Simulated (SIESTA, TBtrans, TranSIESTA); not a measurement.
# Os chain with one bond drawn out by 0.3 Å: electron transport, first of a series

How does the conductance change along a series of junctions, the first being Os chain with one bond drawn out by 0.3 Å? The current runs along the third cell vector; the first and last atoms are layers of the leads.

Method: LDA, numerical atomic orbitals (SZP), PseudoDojo norm-conserving files converted to PSML; Green functions with half-infinite leads, in the first sound run; inputs show where later runs differ, in SIESTA 5.4.2, TranSIESTA 5.4.2 and TBtrans 5.4.2.

Report form: the programs' logs are mostly left out.

### Step 1. The starting structure

The cell holds 12 atoms: 12 Os. Cell: a = 9.000 Å, b = 9.000 Å, c = 27.660 Å, α = 90.0°, β = 90.0°, γ = 90.0°. Regions: left electrode layer, 4 atoms (4 Os); scattering region, 4 atoms (4 Os); right electrode layer, 4 atoms (4 Os). Vacuum lies along a and b. The structure's axis is c.

As a file:

```
Os
1.0
     9.00000    0.00000    0.00000
     0.00000    9.00000    0.00000
     0.00000    0.00000   27.66000
Os
12
Direct
  0.50000 0.50000 0.04121
  0.50000 0.50000 0.12364
  0.50000 0.50000 0.20607
  0.50000 0.50000 0.28850
  0.50000 0.50000 0.37093
  0.50000 0.50000 0.45336
  0.50000 0.50000 0.54664
  0.50000 0.50000 0.62907
  0.50000 0.50000 0.71150
  0.50000 0.50000 0.79393
  0.50000 0.50000 0.87636
  0.50000 0.50000 0.95879
```

### Step 2. One principal layer of the lead

First the electrode alone: a periodic run of one principal layer, saved for the self-energies. Its Fermi level is the reference for all that follows.

Input file ELEC.fdf:

```
SystemLabel ELEC
NumberOfAtoms 4
NumberOfSpecies 1
%block ChemicalSpeciesLabel
  1 76 Os
%endblock ChemicalSpeciesLabel
LatticeConstant 1.0 Ang
%block LatticeVectors
  9.000000 0.000000 0.000000
  0.000000 9.000000 0.000000
  0.000000 0.000000 9.120000
%endblock LatticeVectors
AtomicCoordinatesFormat Ang
%block AtomicCoordinatesAndAtomicSpecies
  4.500000 4.500000 1.140000 1
  4.500000 4.500000 3.420000 1
  4.500000 4.500000 5.700000 1
  4.500000 4.500000 7.980000 1
%endblock AtomicCoordinatesAndAtomicSpecies
XC.Functional LDA
XC.Authors PW92
PAO.BasisSize SZP
PAO.EnergyShift 0.01 Ry
PAO.SplitNorm 0.15
Mesh.Cutoff 300 Ry
ElectronicTemperature 300 K
Spin non-polarized
MaxSCFIterations 200
SCF.MustConverge true
SCF.DM.Tolerance 0.0001
SCF.H.Tolerance 0.001 eV
SCF.Mixer.Method Pulay
SCF.Mixer.Weight 0.1
SCF.Mixer.History 10
WriteMullikenPop 1
%block kgrid.MonkhorstPack
  1 0 0 0.0
  0 1 0 0.0
  0 0 34 0.0
%endblock kgrid.MonkhorstPack
Diag.ParallelOverK true
TS.HS.Save true
TS.DE.Save true
```

Run with:

```console
$ OMP_NUM_THREADS=1 mpirun -n 4 siesta ELEC.fdf > s0.lead.out
```

Elapsed: 2.2 s, on 4 MPI ranks of Arm Neoverse V2, shared host; peak memory 0.67 GiB.

This step gave:

* free energy: -10989.8885 eV
* Fermi energy: -3.506 eV
* orbitals: 52
* largest coupling past the next principal layer: 0 eV

SIESTA lists orbital radii in bohr. The longest on the lead's atoms, 6.39 bohr, is 3.38 Å, so two such orbitals overlap up to 6.77 Å; the nearest atoms of layers two apart are 11.40 Å apart. The projectors of the pseudopotentials let the Hamiltonian reach a little farther than the overlap.

The open system couples each principal layer to its neighbours alone. The stored Hamiltonian has no element past the next layer.

### Step 3. Self-consistent junction, 0 V, case stretch 0.3 Å

This step: LDA, numerical atomic orbitals (SZP), PseudoDojo norm-conserving files converted to PSML; open system by non-equilibrium Green functions (TranSIESTA 5.4.2).

The scattering region is made self-consistent with the leads attached; the density comes from a contour in the complex plane, and the charge is free to flow in or out.

Input file DEV.fdf:

```
SystemLabel DEV
NumberOfAtoms 12
NumberOfSpecies 1
%block ChemicalSpeciesLabel
  1 76 Os
%endblock ChemicalSpeciesLabel
LatticeConstant 1.0 Ang
%block LatticeVectors
  9.000000 0.000000 0.000000
  0.000000 9.000000 0.000000
  0.000000 0.000000 27.660000
%endblock LatticeVectors
AtomicCoordinatesFormat Ang
%block AtomicCoordinatesAndAtomicSpecies
  4.500000 4.500000 1.140000 1
  4.500000 4.500000 3.420000 1
  4.500000 4.500000 5.700000 1
  4.500000 4.500000 7.980000 1
  4.500000 4.500000 10.260000 1
  4.500000 4.500000 12.540000 1
  4.500000 4.500000 15.120000 1
  4.500000 4.500000 17.400000 1
  4.500000 4.500000 19.680000 1
  4.500000 4.500000 21.960000 1
  4.500000 4.500000 24.240000 1
  4.500000 4.500000 26.520000 1
%endblock AtomicCoordinatesAndAtomicSpecies
XC.Functional LDA
XC.Authors PW92
PAO.BasisSize SZP
PAO.EnergyShift 0.01 Ry
PAO.SplitNorm 0.15
Mesh.Cutoff 300 Ry
ElectronicTemperature 300 K
Spin non-polarized
MaxSCFIterations 200
SCF.MustConverge true
SCF.DM.Tolerance 0.002
SCF.H.Tolerance 0.03 eV
TS.SCF.DM.Tolerance 0.0001
TS.SCF.H.Tolerance 2.205e-04 Ry
SCF.Mixer.Method Pulay
SCF.Mixer.Weight 0.1
SCF.Mixer.History 10
WriteMullikenPop 1
%block kgrid.MonkhorstPack
  1 0 0 0.0
  0 1 0 0.0
  0 0 6 0.0
%endblock kgrid.MonkhorstPack
%block TS.Elecs
  Left
  Right
%endblock TS.Elecs
%block TS.Elec.Left
  HS ELEC.TSHS
  DM-init bulk
  chemical-potential Left
  semi-inf-direction -A3
  electrode-position 1
  bulk true
  Eta 0.0001 eV
  Out-of-core true
  tbt.Out-of-core false
%endblock TS.Elec.Left
%block TS.Elec.Right
  HS ELEC.TSHS
  DM-init bulk
  chemical-potential Right
  semi-inf-direction +A3
  electrode-position end -1
  bulk true
  Eta 0.0001 eV
  Out-of-core true
  tbt.Out-of-core false
%endblock TS.Elec.Right
%block TS.ChemPots
  Left
  Right
%endblock TS.ChemPots
%block TS.ChemPot.Left
  mu V/2
  contour.eq
    begin
      C-Left
      T-Left
    end
%endblock TS.ChemPot.Left
%block TS.Contour.C-Left
  part circle
  from -110.0 eV + V/2 to -10 kT + V/2
  points 40
  method g-legendre
%endblock TS.Contour.C-Left
%block TS.Contour.T-Left
  part tail
  from prev to inf
  points 10
  method g-fermi
%endblock TS.Contour.T-Left
%block TS.ChemPot.Right
  mu -V/2
  contour.eq
    begin
      C-Right
      T-Right
    end
%endblock TS.ChemPot.Right
%block TS.Contour.C-Right
  part circle
  from -110.0 eV - V/2 to -10 kT - V/2
  points 40
  method g-legendre
%endblock TS.Contour.C-Right
%block TS.Contour.T-Right
  part tail
  from prev to inf
  points 10
  method g-fermi
%endblock TS.Contour.T-Right
TS.Elecs.Neglect.Principal true
TS.Contours.Eq.Pole 2.5 eV
%block TS.Contours.nEq
  neq
%endblock TS.Contours.nEq
%block TS.Contour.nEq.neq
  part line
  from -|V|/2 - 5 kT to |V|/2 + 5 kT
  delta 0.02 eV
  method mid-rule
%endblock TS.Contour.nEq.neq
SaveElectrostaticPotential true
DM.UseSaveDM true
SolutionMethod transiesta
TS.Voltage 0 eV
TS.SCF.dQ.Converge false
TS.Contours.nEq.Eta 0.005 eV
```

Run with:

```console
$ OMP_NUM_THREADS=1 mpirun -n 4 siesta DEV.fdf > s0.scf0.out
```

Wall time 9.3 s (4 MPI ranks); peak memory 0.99 GiB.

Numbers from this step:

```yaml
orbitals: 156
excess_charge_of_the_open_region: 0.0107 e
```

The open region is not held to a fixed charge; it ends 0.011 electron over neutrality, which is small.

### Step 4. Transmission at zero bias, case stretch 0.3 Å

This step: LDA, numerical atomic orbitals (SZP), PseudoDojo norm-conserving files converted to PSML; open system by non-equilibrium Green functions (TBtrans 5.4.2).

T(E) comes from the Green function of the saved Hamiltonian with both leads attached, energy by energy.

Input file TBT.fdf:

```
TS.Voltage 0 eV
%block TBT.k
  1 0 0 0.0
  0 1 0 0.0
  0 0 1 0.0
%endblock TBT.k
%block TBT.Contour.line
  from -2.0125 eV to 2.0125 eV
  delta 0.025 eV
  method mid-rule
%endblock TBT.Contour.line
TBT.T.Bulk true
TBT.DOS.Gf true
TBT.T.Eig 3
TBT.Elecs.Eta 0.0001 eV
TBT.DOS.A true
TBT.Current.Orb true
%include DEV.fdf
```

Run with:

```console
$ OMP_NUM_THREADS=1 mpirun -n 4 tbtrans TBT.fdf > s0.tbt0.out
```

Wall time 1.3 s (4 MPI ranks); peak memory 0.18 GiB.

This step gave:

```
transmission at the Fermi level : 5.311
open channels of the lead       : 5.997
conductance                     : 5.301 G₀
thermopower                     : -0.8565 μV/K
```

One spin. Table of transmission by energy, zero at the Fermi level:

| energy (eV) | transmission |
| --- | --- |
| -2.000 | 2.57 |
| -1.900 | 2.66 |
| -1.800 | 2.75 |
| -1.700 | 2.83 |
| -1.600 | 2.90 |
| -1.500 | 2.97 |
| -1.400 | 3.03 |
| -1.300 | 3.10 |
| -1.200 | 3.44 |
| -1.100 | 3.59 |
| -1.000 | 3.68 |
| -0.900 | 3.77 |
| -0.800 | 3.88 |
| -0.700 | 4.01 |
| -0.600 | 4.17 |
| -0.500 | 4.36 |
| -0.400 | 4.57 |
| -0.300 | 4.81 |
| -0.200 | 5.03 |
| -0.100 | 5.20 |
| 0.000 | 5.31 |
| 0.075 | 5.33 |
| 0.100 | 5.33 |
| 0.200 | 5.21 |
| 0.300 | 4.80 |
| 0.400 | 3.98 |
| 0.500 | 3.58 |
| 0.600 | 3.57 |
| 0.700 | 3.55 |
| 0.800 | 3.52 |
| 0.900 | 3.48 |
| 1.000 | 3.42 |
| 1.100 | 3.34 |
| 1.200 | 3.23 |
| 1.300 | 3.05 |
| 1.400 | 2.82 |
| 1.500 | 2.82 |
| 1.600 | 2.82 |
| 1.700 | 2.83 |
| 1.800 | 2.83 |
| 1.900 | 2.84 |
| 2.000 | 2.84 |

Mulliken DOS an atom, one spin over height of the atomic layer and energy from the Fermi level.

Ten even steps from '0' (0.29 states/eV) to '9' (2.63 states/eV), each cell a mean:
```
0000
0000
0000
0000
1111
1111
1111
1111
3333
8888
5775
3663
1661
1661
2552
5555
8558
9449
0110
0110
0110
1111
```
Columns: height of the atomic layer (Å) from 10.3 to 17.4 (not evenly spaced); rows upwards: energy from the Fermi level (eV) from -2 to 2.

One spin. Table of open channels of the lead by energy, zero at the Fermi level:

```
energy (eV)  open channels of the lead
     -2.000                       4.00
     -1.900                       4.00
     -1.800                       4.00
     -1.700                       4.00
     -1.600                       4.00
     -1.500                       4.00
     -1.400                       4.00
     -1.300                       4.00
     -1.200                       5.99
     -1.100                       6.00
     -1.000                       6.00
     -0.900                       6.00
     -0.800                       6.00
     -0.700                       6.00
     -0.600                       6.00
     -0.500                       6.00
     -0.400                       6.00
     -0.300                       6.00
     -0.200                       6.00
     -0.100                       6.00
      0.000                       6.00
      0.100                       6.00
      0.200                       6.00
      0.300                       6.00
      0.400                       5.99
      0.500                       4.00
      0.600                       4.00
      0.700                       4.00
      0.800                       4.00
      0.900                       4.00
      1.000                       4.00
      1.100                       4.00
      1.200                       4.00
      1.300                       4.00
      1.400                       3.00
      1.500                       3.00
      1.600                       3.00
      1.700                       3.00
      1.800                       3.00
      1.900                       3.00
      2.000                       3.00
```

One spin; device region. Table of density of states, device by energy, zero at the Fermi level; read off at these points:

energy (eV), density of states, device (states/eV) and a bar from the least value:
```
    -2.00       2.84 ######
    -1.90       2.61 #####
    -1.80       2.42 ####
    -1.70       2.28 ####
    -1.60       2.16 ###
    -1.50       2.07 ###
    -1.40       1.99 ###
    -1.30       1.93 ###
    -1.20       9.74 ##############################
    -1.18       9.75 ##############################
    -1.10       8.81 ###########################
    -1.00       7.54 ######################
    -0.90       6.55 ###################
    -0.80       5.79 ################
    -0.70       5.24 ##############
    -0.60       4.87 #############
    -0.50       4.71 ############
    -0.40       4.75 #############
    -0.30       5.00 #############
    -0.20       5.39 ###############
    -0.10       5.88 ################
     0.00       6.43 ##################
     0.10       7.16 #####################
     0.20       8.28 #########################
     0.30       9.47 #############################
     0.32       9.53 #############################
     0.40       7.93 ########################
     0.50       2.08 ###
     0.60       2.13 ###
     0.70       2.19 ####
     0.80       2.25 ####
     0.90       2.32 ####
     1.00       2.39 ####
     1.10       2.44 ####
     1.20       2.45 ####
     1.30       2.30 ####
     1.40       1.19 
     1.50       1.19 
     1.60       1.20 
     1.70       1.21 
     1.80       1.23 
     1.90       1.26 
     2.00       1.31
```

Eigenchannel transmission against energy, zero at the Fermi level:

```csv
energy (eV),channel 1,channel 2 = channel 3
-2.000,0.992,0.650
-1.800,0.994,0.692
-1.600,0.995,0.729
-1.400,0.996,0.763
-1.200,0.997,0.792
-1.000,0.998,0.817
-0.800,0.999,0.838
-0.600,0.999,0.855
-0.400,1.000,0.869
-0.200,1.000,0.881
0.000,1.000,0.889
0.200,1.000,0.895
0.400,1.000,0.900
0.600,1.000,0.903
0.800,1.000,0.905
1.000,1.000,0.906
1.200,1.000,0.907
1.400,1.000,0.909
1.600,1.000,0.911
1.800,0.999,0.915
2.000,0.998,0.922
```

The conductance is 5.30 G0. The largest eigenchannels at the Fermi level pass 1.00, 0.89 and 0.89; of T(E_F) = 5.31, 2.5 runs in channels that were not listed. By hand: With G0 = 2e²/h = 77.48 µS, G = 5.30 × 77.48 µS = 411 µS, a resistance of 2.43 kΩ. Mott's formula S = −(π²k²T/3e) d ln T/dE has the factor 7.33 µV/K × eV at 300 K; T(−0.05 eV) = 5.267 and T(+0.05 eV) = 5.333 give a slope of 0.123 per eV and S ≈ -0.902 µV/K, against -0.856 from the full integral.

### Step 5. The open system under bias, case stretch 0.3 Å

This step: LDA, numerical atomic orbitals (SZP), PseudoDojo norm-conserving files converted to PSML; open system by non-equilibrium Green functions (TranSIESTA 5.4.2).

The lower lead's level is set to +0.25 eV and the upper one's to -0.25 eV. The run starts from the density of the voltage before, since a large jump in bias often fails to converge.

DEV.fdf: that of step 3 with these lines changed.

```diff
@@ -35,3 +35,3 @@
 Spin non-polarized
-MaxSCFIterations 200
+MaxSCFIterations 120
 SCF.MustConverge true
@@ -40,6 +40,6 @@
 TS.SCF.DM.Tolerance 0.0001
-TS.SCF.H.Tolerance 2.205e-04 Ry
+TS.SCF.H.Tolerance 3.675e-04 Ry
 SCF.Mixer.Method Pulay
 SCF.Mixer.Weight 0.1
-SCF.Mixer.History 10
+SCF.Mixer.History 4
 WriteMullikenPop 1
@@ -134,3 +134,3 @@
 SolutionMethod transiesta
-TS.Voltage 0 eV
+TS.Voltage 0.5 eV
 TS.SCF.dQ.Converge false
```

Run with:

```console
$ OMP_NUM_THREADS=1 mpirun -n 4 siesta DEV.fdf > s0.scf0.5.out
```

Wall time 13 s (4 MPI ranks); peak memory 0.98 GiB.

Numbers from this step:

* excess charge of the open region: 0.00695 e

Electrostatic, mean over the points within 1.5 Å of the atoms' projections. Table of potential energy less that at 0 V, bias 0.5 V by z:

| z (Å) | potential energy less that at 0 V, bias 0.5 V (eV) |
| --- | --- |
| 0 | 0.250 |
| 1 | 0.239 |
| 2 | 0.228 |
| 3 | 0.217 |
| 4 | 0.206 |
| 5 | 0.196 |
| 6 | 0.188 |
| 7 | 0.188 |
| 8 | 0.200 |
| 9 | 0.179 |
| 10 | 0.176 |
| 11 | 0.0328 |
| 12 | 0.0883 |
| 13 | 0.105 |
| 14 | -0.0424 |
| 15 | -0.0373 |
| 16 | 0.00206 |
| 17 | 0.111 |
| 18 | -0.138 |
| 19 | -0.301 |
| 20 | -0.248 |
| 21 | -0.217 |
| 22 | -0.208 |
| 23 | -0.210 |
| 24 | -0.217 |
| 25 | -0.225 |
| 26 | -0.235 |
| 27 | -0.245 |

The open region is not held to a fixed charge; it ends 0.0069 electron over neutrality, which is small. Over a third of the bias falls in the electrode layers or within 2 Å of them; a longer scattering region was not tried.

### Step 6. Transmission and current under bias, case stretch 0.3 Å

This step: LDA, numerical atomic orbitals (SZP), PseudoDojo norm-conserving files converted to PSML; open system by non-equilibrium Green functions (TBtrans 5.4.2).

The transmission is formed anew from the Hamiltonian under bias, and the current is its integral weighted by the difference of the leads' Fermi functions.

TBT.fdf: that of step 4 with these lines changed.

```diff
@@ -1,2 +1,2 @@
-TS.Voltage 0 eV
+TS.Voltage 0.5 eV
 %block TBT.k
```

Run with:

```console
$ OMP_NUM_THREADS=1 mpirun -n 4 tbtrans TBT.fdf > s0.tbt0.5.out
```

Run time: 1.3 s. Hardware: 4 MPI ranks; peak memory 0.18 GiB.

This step gave:

```
transmission at the Fermi level : 4.586
current                         : 1.70e-4 A, both spins
```

One spin; bias 0.5 V. Transmission against energy, zero at the mean Fermi level:

```
energy (eV)  transmission
     -2.000          2.59
     -1.900          2.68
     -1.800          2.77
     -1.700          2.85
     -1.600          2.93
     -1.500          2.99
     -1.400          3.05
     -1.300          3.10
     -1.200          3.15
     -1.100          3.19
     -1.000          3.24
     -0.975          4.03
     -0.900          3.83
     -0.800          3.99
     -0.700          4.18
     -0.600          4.29
     -0.500          4.31
     -0.400          4.30
     -0.300          4.31
     -0.200          4.36
     -0.100          4.46
      0.000          4.59
      0.100          4.69
      0.200          3.54
      0.300          3.54
      0.400          3.55
      0.500          3.55
      0.600          3.56
      0.700          3.56
      0.800          3.57
      0.900          3.57
      1.000          3.58
      1.100          3.49
      1.200          2.81
      1.300          2.81
      1.400          2.81
      1.500          2.81
      1.600          2.80
      1.700          2.79
      1.800          2.78
      1.900          2.74
      2.000          2.63
```

The current is 170 μA for both spins, so I/V is 4.40 G0. TBtrans prints one spin, half of that. By hand: Landauer's sum over the window from -0.25 to 0.25 eV: T at five even points is 4.33, 4.43, 4.59, 4.69, 3.54, Simpson's rule gives a mean of 4.46, and I ≈ 77.48 µS × 4.46 × 0.5 V = 173 μA, with sharp Fermi edges.

### Step 7. The junction at zero bias, case stretch 0.7 Å

This step: LDA, numerical atomic orbitals (SZP), PseudoDojo norm-conserving files converted to PSML; open system by non-equilibrium Green functions (TranSIESTA 5.4.2).

Changed here: stretch 0.7 Å.

DEV.fdf: that of step 5 with these lines changed.

```diff
@@ -10,3 +10,3 @@
   0.000000 9.000000 0.000000
-  0.000000 0.000000 27.660000
+  0.000000 0.000000 28.060000
 %endblock LatticeVectors
@@ -20,8 +20,8 @@
   4.500000 4.500000 12.540000 1
-  4.500000 4.500000 15.120000 1
-  4.500000 4.500000 17.400000 1
-  4.500000 4.500000 19.680000 1
-  4.500000 4.500000 21.960000 1
-  4.500000 4.500000 24.240000 1
-  4.500000 4.500000 26.520000 1
+  4.500000 4.500000 15.520000 1
+  4.500000 4.500000 17.800000 1
+  4.500000 4.500000 20.080000 1
+  4.500000 4.500000 22.360000 1
+  4.500000 4.500000 24.640000 1
+  4.500000 4.500000 26.920000 1
 %endblock AtomicCoordinatesAndAtomicSpecies
@@ -35,3 +35,3 @@
 Spin non-polarized
-MaxSCFIterations 120
+MaxSCFIterations 200
 SCF.MustConverge true
@@ -40,6 +40,6 @@
 TS.SCF.DM.Tolerance 0.0001
-TS.SCF.H.Tolerance 3.675e-04 Ry
+TS.SCF.H.Tolerance 2.205e-04 Ry
 SCF.Mixer.Method Pulay
 SCF.Mixer.Weight 0.1
-SCF.Mixer.History 4
+SCF.Mixer.History 10
 WriteMullikenPop 1
@@ -134,3 +134,3 @@
 SolutionMethod transiesta
-TS.Voltage 0.5 eV
+TS.Voltage 0 eV
 TS.SCF.dQ.Converge false
```

Run with:

```console
$ OMP_NUM_THREADS=1 mpirun -n 4 siesta DEV.fdf > s1.scf0.out
```

Elapsed: 10 s, on 4 MPI ranks; peak memory 0.91 GiB.

This step gave:

* excess charge of the open region: 0.0238 e

The open region is not held to a fixed charge; it ends 0.024 electron over neutrality, which is small. The largest force on an atom between the electrode layers and over 3 Å from them is 1.6 eV/Å, so this geometry lies well off its minimum at this level.

### Step 8. T(E) at 0 V, case stretch 0.7 Å

This step: LDA, numerical atomic orbitals (SZP), PseudoDojo norm-conserving files converted to PSML; open system by non-equilibrium Green functions (TBtrans 5.4.2).

TBT.fdf: that of step 6 with these lines changed.

```diff
@@ -1,2 +1,2 @@
-TS.Voltage 0.5 eV
+TS.Voltage 0 eV
 %block TBT.k
```

Run with:

```console
$ OMP_NUM_THREADS=1 mpirun -n 4 tbtrans TBT.fdf > s1.tbt0.out
```

Run time: 1.3 s. Hardware: 4 MPI ranks; peak memory 0.19 GiB.

The conductance is 2.78 G0, 0.53 times that of the case stretch 0.3 Å. The largest eigenchannels at the Fermi level pass 0.99, 0.46 and 0.46; of T(E_F) = 2.80, 0.89 runs in channels that were not listed.

### Step 9. Self-consistent junction under bias, case stretch 0.7 Å, bias 0.5 V

This step: LDA, numerical atomic orbitals (SZP), PseudoDojo norm-conserving files converted to PSML; open system by non-equilibrium Green functions (TranSIESTA 5.4.2).

At this level the bias starts from its own zero-bias density: 0.5 V.

DEV.fdf: that of step 7 with these lines changed.

```diff
@@ -35,3 +35,3 @@
 Spin non-polarized
-MaxSCFIterations 200
+MaxSCFIterations 120
 SCF.MustConverge true
@@ -40,6 +40,6 @@
 TS.SCF.DM.Tolerance 0.0001
-TS.SCF.H.Tolerance 2.205e-04 Ry
+TS.SCF.H.Tolerance 3.675e-04 Ry
 SCF.Mixer.Method Pulay
 SCF.Mixer.Weight 0.1
-SCF.Mixer.History 10
+SCF.Mixer.History 4
 WriteMullikenPop 1
@@ -134,3 +134,3 @@
 SolutionMethod transiesta
-TS.Voltage 0 eV
+TS.Voltage 0.5 eV
 TS.SCF.dQ.Converge false
```

Run with:

```console
$ OMP_NUM_THREADS=1 mpirun -n 4 siesta DEV.fdf > s1.scf0.5.out
```

Elapsed: 20 s, on 4 MPI ranks; peak memory 1 GiB.

The open region is not held to a fixed charge; it ends 0.023 electron over neutrality, which is small.

(Continued in part 2 of 2.)

[Logs are printed without paths, hosts, clocks, repeated set-up lines and the standing remarks that a program may print on its own settings, such as how far it seeks lower states.]

[Hosts, paths, dates, database ids (printed as entryN), source tags and the programs' standing remarks are cut or masked in the printed files.]
